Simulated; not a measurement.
# Graphene with a substitutional B in every 18 sites: bands and core levels, part 4 of 6

Aim: core-level components, unfolded bands and work function of graphene with a substitutional B in every 18 sites.

DFT, PBE, plane-wave PAW, default files, scalar-relativistic.

So far, work function, upper face (eV): step 2 (the plain sheet) 4.25; step 3 (relaxation) 5.18.

In doubt: the core-hole state may not be the lowest (step 5), which bears on core levels.

### 4. Bands, DOS and potential (continued)

The intensity has structure finer than the step of the table below, so its rows give means over 0.5 eV, whole bins alone (the curve runs from -20.3 to 1.38 eV). Peaks (eV: height): C K -7.92: 41.7, -5.22: 99.8, -3.52: 74.4, -1.62: 84.0; C K, E along x -10.53: 55.8, -7.92: 62.2, -5.22: 117, -4.03: 64.7; C K, E along y -10.53: 55.8, -7.92: 62.2, -5.22: 117, -4.03: 64.7; C K, E along z -6.12: 87.5, -3.42: 109, -2.42: 130, -1.62: 175; B K -3.92: 39.8, -2.83: 63.8, -2.02: 98.0, -0.33: 67.0.

Shapes are the site's partial DOS without matrix elements, which overweights lines from ligand s bands. Intensity against emission energy less the core level's binding energy, zero at the Fermi level; means over each step; 7 of 8 lines; values in % of the unpolarised maximum:

```csv
emission energy less the core level's binding energy (eV),C K,"C K, E along x","C K, E along y","C K, E along z",B K,"B K, E along x","B K, E along y"
-20.0,0.0978,0.132,0.132,0.0300,0.0387,0.0543,0.0543
-19.5,0.126,0.174,0.174,0.0320,0.0538,0.0768,0.0768
-19.0,0.200,0.283,0.283,0.0341,0.0997,0.145,0.145
-18.5,1.32,1.97,1.97,0.0365,1.25,1.87,1.87
-18.0,4.62,6.91,6.91,0.0391,5.08,7.61,7.62
-17.5,6.28,9.40,9.40,0.0421,3.18,4.76,4.76
-17.0,8.54,12.8,12.8,0.0453,3.93,5.90,5.89
-16.5,10.1,15.1,15.1,0.0490,6.79,10.2,10.2
-16.0,11.3,16.9,16.9,0.0532,6.10,9.14,9.14
-15.5,13.8,20.7,20.7,0.0580,7.65,11.5,11.5
-15.0,12.7,19.0,19.0,0.0634,4.96,7.43,7.43
-14.5,12.5,18.8,18.8,0.0697,3.38,5.07,5.07
-14.0,18.9,28.4,28.4,0.0770,9.51,14.3,14.3
-13.5,14.6,21.8,21.8,0.0855,8.92,13.4,13.4
-13.0,12.3,18.4,18.4,0.0956,4.80,7.19,7.19
-12.5,18.3,27.5,27.5,0.108,4.68,7.01,7.01
-12.0,14.9,22.2,22.2,0.122,5.27,7.88,7.89
-11.5,26.7,40.0,40.0,0.140,9.56,14.3,14.3
-11.0,20.0,29.9,29.9,0.163,6.26,9.37,9.37
-10.5,30.9,46.3,46.3,0.192,10.0,15.0,15.0
-10.0,15.9,23.7,23.7,0.231,7.34,11.0,11.0
-9.5,25.7,38.4,38.4,0.285,6.26,9.36,9.36
-9.0,27.9,41.6,41.6,0.362,6.81,10.2,10.2
-8.5,32.0,47.8,47.8,0.484,11.8,17.6,17.6
-8.0,36.9,55.0,55.0,0.702,11.4,17.1,17.1
-7.5,32.5,48.2,48.2,1.20,7.99,11.9,11.9
-7.0,42.1,60.5,60.5,5.23,7.39,10.7,10.7
-6.5,58.1,60.1,60.1,54.3,9.54,9.64,9.64
-6.0,77.1,76.6,76.6,78.1,12.2,14.2,14.2
-5.5,87.2,94.5,94.5,72.7,14.2,15.4,15.4
-5.0,86.9,90.6,90.6,79.7,25.0,26.4,26.4
-4.5,64.3,54.0,54.0,84.8,21.3,23.6,23.6
-4.0,67.9,59.9,59.9,83.8,35.2,40.3,40.3
-3.5,68.0,54.7,54.7,94.7,28.7,32.8,32.8
-3.0,41.7,23.4,23.4,78.4,42.3,54.9,55.0
-2.5,51.5,21.9,21.9,111,54.7,64.2,64.2
-2.0,60.3,41.2,41.2,98.6,87.7,112,112
-1.5,64.6,29.2,29.2,135,53.5,65.7,65.6
-1.0,28.3,3.70,3.69,77.5,10.6,6.63,6.61
-0.5,25.9,0.699,0.699,76.2,43.5,0.899,0.898
0.0,12.3,0.418,0.418,34.5,21.1,0.467,0.467
0.5,1.05,0.298,0.298,2.44,0.956,0.299,0.298
1.0,0.510,0.230,0.230,1.05,0.389,0.211,0.211
```

Sums over each group's atoms; left-over states aren't shared out by site. Site centres, by row:

```csv
group,element,shell,occupied states,centre of occupied part (eV),centre up to the window's top (eV)
centre,B,2s,0.6533,-9.09,-8.209
centre,B,2p,2.245,-5.034,-2.533
centre,C,2s,2.773,-12.52,-12.45
centre,C,2p,9.425,-5.429,-3.897
next shell,C,2s,8.191,-13.6,-13.59
next shell,C,2p,27.32,-6.575,-4.717
far,C,2s,4.549,-13.75,-13.75
far,C,2p,15.18,-6.728,-4.871
```

Broadened DOS, unweighted empty DOS against E, zero at the Fermi level; read off at these points:

```csv
E (eV),"broadened DOS, unweighted empty DOS (states/eV/cell)"
-0.93,1.9e-5
-0.72,8.3e-4
-0.42,0.0506
-0.23,0.284
-0.03,0.742
0.07,0.928
0.17,1.01
0.28,0.989
0.47,0.799
0.78,0.449
0.97,0.335
1.18,0.239
1.48,0.226
1.68,0.508
1.98,1.01
2.17,1.41
2.38,2.06
2.67,3.84
2.88,4.45
3.08,3.83
3.38,3.02
3.58,2.68
3.88,2.62
4.08,3.18
4.28,3.72
4.58,3.96
4.78,4.24
4.97,4.85
5.28,5.59
5.47,5.92
5.78,6.63
5.97,7.37
```

The spectra weight each projected shell by its atomic cross section (Dirac–Hartree–Slater) and angular factor, for unpolarised light with the analyser at 60° from the beam. Broadening, on top of any smearing of the DOS itself: a Gaussian of 0.1 eV and a Lorentzian of 0.2 eV plus 0 times the binding energy (full widths), Fermi edge at 20 K. Each atom is damped by exp[−depth/(λ cos θ)], θ = 60° from the normal, λ from the universal curve. Curves are cut 10 eV under the photon energy, above any shell that the free atom's threshold puts out of reach, or at the lower edge of the window: 11.2 eV at 21.2 eV, 20.4 eV at 150 eV, 20.4 eV at 1486.7 eV, 20.4 eV at 5950 eV and 20.4 eV at 9251.7 eV. Dipole terms alone, which is rough above 3 keV; no background, satellites or final-state effects.

Share of each shell in the spectrum's area (%), by photon energy:

```csv
shell,21.2 eV,150 eV,1486.7 eV,5950 eV,9251.7 eV
B 2s,0.3,1.3,1.7,1.7,1.6
B 2p,2.5,0.6,0.1,0.0,0.0
C 2s,1.9,51.6,89.7,96.0,96.9
C 2p,95.3,46.5,8.5,2.3,1.5
```

States with weight above 0.08 nearest the zero at K of the zone, within the window kept, -9.9 to 3.5 eV (levels that the program groups as degenerate share a row):

```csv
E (eV),"weight, total",spin
-6.50,0.09,down
-6.50,0.09,up
0.92,0.50,down
0.92,0.50,up
1.06,0.50,down
1.06,0.50,down
1.06,0.50,up
1.06,0.50,up
1.76,0.45,down
1.76,0.45,up
```

States with weight above 0.08 nearest the zero at Γ of the zone, within the window kept, -9.9 to 3.5 eV (levels that the program groups as degenerate share a row):

```csv
E (eV),"weight, total",spin
-6.59,0.98,down
-6.59,0.98,up
-3.70,0.15,down
-3.70,0.15,up
-3.70,0.15,down
-3.70,0.15,up
-1.33,0.83,down
-1.33,0.83,up
-1.33,0.83,down
-1.33,0.83,up
```

States with weight above 0.08 nearest the zero at M of the zone, within the window kept, -9.9 to 3.5 eV (levels that the program groups as degenerate share a row):

```csv
E (eV),"weight, total",spin
-4.94,0.46,down
-4.94,0.46,up
-1.75,0.19,down
-1.75,0.19,up
-1.47,0.47,down
-1.47,0.47,up
-0.50,0.33,down
-0.50,0.33,up
2.78,0.91,down
2.78,0.91,up
```

The largest force component on a free atom is 0.006 eV/Å, so the atoms are at rest for these settings too. The starting moments died away, so the state found is non-magnetic. At the Fermi level the DOS is 2.21 states/eV a cell, and on the broadened curves C 2p holds 93 % of the total there.

### 5. Core levels by total-energy differences

XPS shifts tell sites apart. Each chosen atom gets a core hole in a self-consistent pass of its own.

File input.yaml:

```yaml
crystal:
  lattice:
    - [7.401, 0.0, 0.0]
    - [-3.7005, 6.4094540134, 0.0]
    - [0.0, 0.0, 14.0448535788]
  atoms:
    - { symbol: C, position: [0.7776037594, 0.8889748423, 0.4998018956] }
    - { symbol: B_h, position: [0.4442910979, 0.2223115148, 0.4998331515], spin: 0.3 }
    - { symbol: C, position: [0.2139036023, 0.1070870157, 0.4998471376], spin: 0.3 }
    - { symbol: C, position: [0.2220246004, 0.4445139563, 0.4998038296] }
    - { symbol: C, position: [0.8886811981, 0.1110899672, 0.4998138153] }
    - { symbol: C, position: [0.5594494416, 0.452692468, 0.4998344775], spin: 0.3 }
    - { symbol: C, position: [0.2220385543, 0.7778108822, 0.4997778284] }
    - { symbol: C_h, position: [0.8886626745, 0.7779206619, 0.4997845041] }
    - { symbol: C, position: [0.1087574973, 0.2210517439, 0.4998337224], spin: 0.3 }
    - { symbol: C, position: [0.5554776227, 0.7779003377, 0.4998215373] }
    - { symbol: C, position: [0.7785961555, 0.2210928175, 0.499773203], spin: 0.3 }
    - { symbol: C, position: [0.8887187752, 0.4445361416, 0.4997684091] }
    - { symbol: C, position: [0.1109170938, 0.5556113179, 0.4997672289] }
    - { symbol: C_h, position: [0.4454840735, 0.8879851118, 0.4997887374], spin: 0.3 }
    - { symbol: C, position: [0.7785747711, 0.5578404175, 0.4997879165], spin: 0.3 }
    - { symbol: C, position: [0.1087367491, 0.8879687068, 0.4998054149], spin: 0.3 }
    - { symbol: C_h, position: [0.5594726169, 0.107106196, 0.4997687046], spin: 0.3 }
    - { symbol: C, position: [0.4454650284, 0.5578261566, 0.4998342013], spin: 0.3 }
magnetization:
  spin_polarized: true
kpoints:
  mp_grid: { grid: [6, 6, 1] }
scf:
  occupations: { method: fermi_dirac, width: 0.03 }
  n_extra_bands: 14
hamiltonian:
  xc: pbe
  pseudopotentials: { kind: paw }
output:
  forces: true
  write_potential: true
  volumetric_format: []
  core_levels: { shells: { C_h: "1s", B_h: "1s" }, counted_from: fermi_level }
efield:
  axis: 3
  dipole_correction: true
```

The run is started by

```
> dft run input.yaml --threads 8 --pin off --max-ram 12288MiB --backend cpu --events-out ev --progress --plain --runs-dir out
```

Numbers of over 12 decimals in the logs are rounded to 6 here.

The program printed:

```text
[...]
Crystal: 18 atoms, lattice volume = 666.237 Å³
Basis set: ecut = 420 eV, 13139 PW (Γ), exchange–correlation on 100×100×192 points (8 copies of the dense FFT grid, shifted against one another)
Bands: 50, of which v1, the nominal top of the filled ones, is band 36 counted from 1 (35 counted from 0)
Symmetry: 1 space group operations
k-points: 20 of 36 (time reversal used)
[...]
Starting moments: Σ|m| = 3 μB on 10 of 18 sites
[...]
SCF iter   1: F=—  HF=-4432.200882 eV  |F-HF|=—  |Δ(HF+E_count)|=         —  Δρ=3.74e-2 (↑3.07e-2 ↓3.74e-2)  dr2=2.88e1  dr2_m=3.24e-1  M=0.138 μB ∫|m|=0.390 μB  β_m=0.30  ethr=3.10e-3  p=0.000 e·Å  D=4.63e-9 V/Å  ΔV_dip=-0.00 eV  dr2_dipole=3.16e-9  V_vac-E_F(+/−)=9.44/9.44 eV  ⟨swp⟩=15.7  Hψ=13939  notcnv=0  defer=33
[...]
SCF iter  15: F=-4420.643654 eV  HF=-4420.643654 eV  |F-HF|=1.96e-10  |Δ(HF+E_count)|=   1.67e-9  Δρ=6.72e-8 (↑6.72e-8 ↓5.90e-8)  dr2=4.37e-11  dr2_m=1.57e-11  M=-0.000 μB ∫|m|=0.000 μB  ethr=1.00e-12  p=-0.000 e·Å  D=-3.60e-7 V/Å  ΔV_dip=0.00 eV  dr2_dipole=5.48e-16  V_vac-E_F(+/−)=5.18/5.18 eV  ⟨swp⟩=6.0  Hψ=11129  notcnv=0
SCF 1 converged in 15 iterations: F = -4420.643654 eV  dr2 = 4.37e-11
[...]
── core hole 1/4: 1s of B_h 1 ──
── 1s of B_h 1: 184.919 eV over the cell without the hole, in 12 iterations ──
── core hole 2/4: 1s of C_h 7 ──
── 1s of C_h 7: 282.460 eV over the cell without the hole, in 13 iterations ──
── core hole 3/4: 1s of C_h 13 ──
── 1s of C_h 13: 282.428 eV over the cell without the hole, in 12 iterations ──
── core hole 4/4: 1s of C_h 16 ──
── 1s of C_h 16: 281.284 eV over the cell without the hole, in 14 iterations ──
SCF converged after 15 iterations
Magnetization: -0.0000 μB (35.5000 up, 35.5000 down)
Absolute magnetization: 0.0000 μB (∫|ρ↑−ρ↓|, with the PAW one-centre terms)
[...]
Per-site moments (μB) at R_I (Å): [(-1.6681011348124514e-7, 0.587245), (-3.9761461897805036e-7, 0.609104), (4.661084657230315e-8, 0.579463), (-6.979062773566892e-7, 0.587487), (-2.3676681640881726e-7, 0.581860), (5.051148748198308e-8, 0.579484), (-7.00334425898806e-7, 0.587473), (-2.4149208402745246e-7, 0.581854), (6.942797130173086e-8, 0.579463), (-2.385266819701302e-7, 0.581854), (6.617197928845313e-8, 0.579498), (-7.046781526620747e-7, 0.587470), (4.126714187329505e-7, 0.587470), (7.06156335895306e-8, 0.579492), (6.834898029632825e-8, 0.579502), (7.183779908326334e-8, 0.579482), (4.8909808446232796e-8, 0.579492), (6.346755515681007e-8, 0.579484)]
Free energy (F): -4420.643654 eV
[...]
Internal energy: -4420.635185 eV  (E = F + TS)
E sigma→0 (E₀):  -4420.639420 eV
Entropy (-TS):   -0.008469 eV (-0.471 meV/atom)
Fermi energy:    -2.517880 eV
Dipole field:    D = -0.000000 V/Å  (p = -0.000001 e·Å, saw-weighted, corrected)
Work function:   Φ+ = 5.1780 eV   Φ− = 5.1780 eV
[...]
--- Forces (eV/Å), atoms counted from 1 ---
  atom   1  C      -0.00063851    -0.00157518     0.00209102
  atom   2  B_h    -0.00086971    -0.00323795    -0.00159197
  atom   3  C      -0.00043779     0.00080413    -0.00068529
  atom   4  C       0.00053746    -0.00220515     0.00186507
  atom   5  C      -0.00240840    -0.00337293    -0.00283123
  atom   6  C       0.00311000    -0.00008139    -0.00081245
  atom   7  C      -0.00484841     0.00315600     0.00146435
  atom   8  C_h    -0.00108870    -0.00197546     0.00170717
  atom   9  C      -0.00352651     0.00645145    -0.00114504
  atom  10  C       0.00202041     0.00436344    -0.00315437
  atom  11  C      -0.00205068    -0.00240485     0.00131552
  atom  12  C       0.00162875    -0.00077907     0.00042458
  atom  13  C       0.00240225     0.00116549     0.00180279
  atom  14  C_h     0.00066614     0.00019703    -0.00008977
  atom  15  C      -0.00185958    -0.00249814     0.00015619
  atom  16  C       0.00436638     0.00203931    -0.00147994
  atom  17  C_h    -0.00032844     0.00155491     0.00227165
  atom  18  C       0.00332394    -0.00160265    -0.00130791
  max |Σ_I F_I| component: 1.40e-6 eV/Å
--- Band table (eV; the first three rows and the last of 40) ---
  k-point 0 ↑: bands = [... 32 lower, -3.8495, -3.8491, -1.5960, -1.4565, -1.4564, -0.7620, 1.6575, 2.5930, ... 10 higher]
  k-point 1 ↑: bands = [... 32 lower, -4.1231, -3.9802, -2.4442, -2.0302, -0.6344, -0.2114, 1.7564, 2.0113, ... 10 higher]
  k-point 2 ↑: bands = [... 32 lower, -4.2861, -4.0506, -3.3496, -2.7580, 0.2098, 0.4799, 0.8818, 1.8806, ... 10 higher]
  k-point 19 ↓: bands = [... 32 lower, -4.2702, -4.1425, -3.9920, -3.0188, 0.2643, 0.8849, 1.0596, 1.2162, ... 10 higher]
--- Core levels from the Fermi level (as output.core_levels.counted_from types it; a hole's nearest image at 7.4 Å) ---
  atom         alike  shell      binding/eV   shift/eV difference/eV images/eV   SCF
  B_h 1            1     1s         184.919     +0.000       184.919         –    12
  C_h 7            1     1s         282.460     +0.000       282.460         –    13
  C_h 13           1     1s         282.428     -0.032       282.428         –    12
  C_h 16           1     1s         281.284     -1.177       281.284         –    14
  the dataset of B_h with a 1s hole: scattering error 0.000 eV (0.000 eV in the local channel); free atom: scalar-relativistic, large and small components
  the dataset of C_h with a 1s hole: scattering error 0.003 eV (0.001 eV in the local channel); free atom: scalar-relativistic, large and small components
  B_h 1 1s: seeded_moment_not_kept, stability_check_not_made
  C_h 7 1s: seeded_moment_not_kept, stability_check_not_made
  C_h 13 1s: seeded_moment_not_kept, stability_check_not_made
  C_h 16 1s: seeded_moment_not_kept, stability_check_not_made
```

Run time: 2.7 min. Hardware: 8 threads of Arm Neoverse V2, shared host; peak memory 2.3 GiB.

Each level is the free energy with the hole less that without it. The electron goes to the Fermi level, so the difference is a binding energy from E_F. The hole's nearest image is 7.4 Å away.

```csv
atom,region,shell,level (eV),shift (eV),"potential at nucleus, shift (V)",j lines (eV),doubts
B2,centre,1s,184.92,-,+0.00,-,"seeded moment not kept, stability check not made"
C8,far,1s,282.46,+1.18,+1.22,-,"seeded moment not kept, stability check not made"
C14,next shell,1s,282.43,+1.14,+1.15,-,"seeded moment not kept, stability check not made"
C17,centre,1s,281.28,+0.00,+0.00,-,"seeded moment not kept, stability check not made"
```

Shifts count from the last listed atom of each element. A higher potential at the nucleus binds core electrons more tightly, so that column is a rough initial-state shift.

The C 1s lines of the listed atoms alone (other atoms of the cell aren't counted), as Gaussians 0.5 eV wide, no depth weighting. Table of intensity by C 1s level; read off at these points:

C 1s level (eV), intensity (%) and a bar:
```
   280.40          0 
   280.50          0 
   280.60          0 
   280.70          1 
   280.80          4 #
   280.90         10 ###
   281.00         21 ######
   281.10         35 ##########
   281.20         46 ##############
   281.29         50 ###############
   281.30         50 ###############
   281.40         43 #############
   281.50         30 #########
   281.60         17 #####
   281.70          8 ##
   281.80          4 #
   281.90          5 #
   282.00         12 ###
   282.10         27 ########
   282.20         52 ################
   282.30         80 ########################
   282.40         98 #############################
   282.44        100 ##############################
   282.50         97 #############################
   282.60         77 #######################
   282.70         49 ###############
   282.80         25 #######
   282.90         10 ###
   283.00          3 #
   283.10          1 
   283.20          0 
   283.30          0 
   283.40          0
```

No moment survives the cycle: this start ends non-magnetic.

[end of part 4 of 6]

[Logs are printed without paths, hosts, clocks, repeated set-up lines and the standing remarks that a program may print on its own settings, such as how far it seeks lower states.]

[Hosts, paths, dates, database ids (printed as entryN), source tags and the programs' standing remarks are cut or masked in the printed files.]

[Maps of the electrostatic potential energy from the program leave out the sawtooth potential of an applied field or a dipole correction, so their vacuum need not be flat; work functions include it.]
